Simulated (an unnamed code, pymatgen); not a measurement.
**Powder indexing, worked**

A single-phase powder gives the lines below with Cu Kα (mean) X-rays, λ = 1.54184 Å. Its formula is CaTi2Cd2.

The pattern is calculated, not measured: kinematic powder X-ray diffraction, neutral independent atoms without anomalous dispersion, Lorentz-polarisation factor of an unpolarised beam without monochromator (pymatgen; isotropic B of 0.79 Å² (Cd), 0.97 Å² (Ti) and 1.01 Å² (Ca)). Listed are lines of intensity 1 or more between 10° and 75°.

2θ in degrees (relative intensity): 15.182 (31), 21.367 (4.7), 28.360 (5.9), 30.519 (2.8), 30.639 (14), 32.320 (100), 40.540 (34), 42.236 (27), 43.526 (8.9), 43.791 (6.3), 46.694 (6.5), 51.580 (1.0), 51.658 (11), 55.537 (6.0), 58.674 (10), 59.172 (1.8), 60.987 (3.0), 61.196 (3.8), 63.522 (9.0), 63.794 (1.6), 66.429 (1.1), 67.647 (4.5), 68.593 (17), 71.242 (3.9), 74.192 (1.5), 74.913 (7.8)

Find the lattice, the cell and the symmetry.

A cell with tetragonal axes accounts for every line: 1/d² = (h² + k²)/a² + l²/c². Least squares over the listed lines gives 1/a² = 0.050487 and 1/c² = 0.007340 Å⁻².

| 2θ (°) | 1/d² obs | hkl | 1/d² calc |
| --- | --- | --- | --- |
| 15.182 | 0.02936 | 002 | 0.02936 |
| 21.367 | 0.05783 | 101 | 0.05783 |
| 28.360 | 0.10097 | 110 | 0.10097 |
| 30.519 | 0.11655 | 103 | 0.11655 |
| 30.639 | 0.11745 | 004 | 0.11745 |
| 32.320 | 0.13034 | 112 | 0.13034 |
| 40.540 | 0.20195 | 200 | 0.20195 |
| 42.236 | 0.21842 | 114 | 0.21842 |
| 43.526 | 0.23131 | 202 | 0.23131 |
| 43.791 | 0.23399 | 105 | 0.23400 |
| 46.694 | 0.26426 | 006 | 0.26425 |
| 51.580 | 0.31850 | 213 | 0.31850 |
| 51.658 | 0.31940 | 204 | 0.31940 |
| 55.537 | 0.36523 | 116 | 0.36523 |
| 58.674 | 0.40390 | 220 | 0.40390 |
| 59.172 | 0.41017 | 107 | 0.41017 |
| 60.987 | 0.43326 | 222 | 0.43326 |
| 61.196 | 0.43595 | 215 | 0.43595 |

(The table shows the first 18 lines; the rest index alike.) Cell: a = 4.4505 Å, c = 11.6719 Å; volume 231.2 Å³.

All indices obey h+k+l=2n, so the lattice is body-centred (I). The space group sets no further condition on zones or rows. Absences alone leave I4, I-4, I4/m, I422, I4mm, I-4m2, I-42m and I4/mmm; intensities must choose among them.

In the model, 2 formula units of CaTi2Cd2 fill the cell, 23.1 Å³ a site, density 5.18 g/cm³.

The structure behind the pattern is CaTi₂Cd₂ in I4/mmm (no. 139):

```csv
site,atom,x,y,z
4d,Cd,0,1/2,1/4
4e,Ti,0,0,0.4133
2a,Ca,0,0,0
```

The structure is made up (other elements in a known structure type) and was relaxed with DFT (r2SCAN) in that symmetry; it need not be stable.

Run times and hardware (CaTi2Cd2), all on 4 threads of Arm Neoverse V2, shared host:

| program | run | level | atoms | k-mesh | cutoff | wall time |
| --- | --- | --- | --- | --- | --- | --- |
| pymatgen | X-ray powder pattern | – | – | – | – | 1.2 s |
| unnamed code | cell relaxation | r2SCAN | 5 | 8×8×8 | 500 eV | 99 s |

[Logs are printed without paths, hosts, clocks, repeated set-up lines and the standing remarks that a program may print on its own settings, such as how far it seeks lower states.]

[A formula made up here can match a known compound.]
